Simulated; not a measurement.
```json
{"subject": "Cu(111) + 1 layer Rh(111) / 4.0 Å vacuum / Cu(111): current against voltage", "lattice_ang": [[2.5562, 0.0, 0.0], [-1.2781, 2.2137, 0.0], [0.0, 0.0, 66.1748]], "atoms": [["Cu", 0.0, 0.0, 0.1058], ["Cu", 0.3333, 0.6667, 0.1373], ["Cu", 0.6667, 0.3333, 0.1689], ["Cu", 0.0, 0.0, 0.2004], ["Cu", 0.3333, 0.6667, 0.2319], ["Cu", 0.6667, 0.3333, 0.2635], ["Cu", 0.0, 0.0, 0.295], ["Cu", 0.3333, 0.6667, 0.3266], ["Cu", 0.6667, 0.3333, 0.3581], ["Cu", 0.0, 0.0, 0.3896], ["Cu", 0.3333, 0.6667, 0.4212], ["Cu", 0.6667, 0.3333, 0.4527], ["Rh", 0.0, 0.0, 0.4868], ["Cu", 0.6667, 0.3333, 0.5473], ["Cu", 0.0, 0.0, 0.5788], ["Cu", 0.3333, 0.6667, 0.6104], ["Cu", 0.6667, 0.3333, 0.6419], ["Cu", 0.0, 0.0, 0.6734], ["Cu", 0.3333, 0.6667, 0.705], ["Cu", 0.6667, 0.3333, 0.7365], ["Cu", 0.0, 0.0, 0.7681], ["Cu", 0.3333, 0.6667, 0.7996], ["Cu", 0.6667, 0.3333, 0.8311], ["Cu", 0.0, 0.0, 0.8627], ["Cu", 0.3333, 0.6667, 0.8942]], "method": "plane-wave DFT, PBE, PAW files; density and current solved under bias between two reservoirs (Landauer), atoms on ideal sites; PAW set soft_1 (and 1 further level or step)", "program": "unnamed code", "settings_of_one_run": "cutoff 420 eV, 9×9×1 k-mesh, Fermi-Dirac occupations, smearing width 0.1 eV, lead face Cu(111), overlayer Rh(111), overlayer layers 1, gap 4 A, plane to plane, PAW set soft 1", "cost": "1 run, 17 min in all on 4 threads of Arm Neoverse V1, shared host (the runs of this entry)", "notes": "The program’s warnings: xc potential rough in thin density. On every other k-point the current differs by up to 4.5 % (at -0.5 V), a sign, though no proof, that the mesh serves.", "results": {"conductance_at_0_v": "1.4e14 S/m²", "current_density_at_minus_1_v": "-1.29e14 A/m²", "current_density_at_minus_0p5_v": "-7.19e13 A/m²", "current_density_at_0p5_v": "7.49e13 A/m²", "current_density_at_1_v": "1.64e14 A/m²", "voltage_drop_at_1_v": "0.845 V"}}
```

[Logs are printed without paths, hosts, clocks, repeated set-up lines and the standing remarks that a program may print on its own settings, such as how far it seeks lower states.]

[Hosts, paths, dates, database ids (printed as entryN), source tags and the programs' standing remarks are cut or masked in the printed files.]
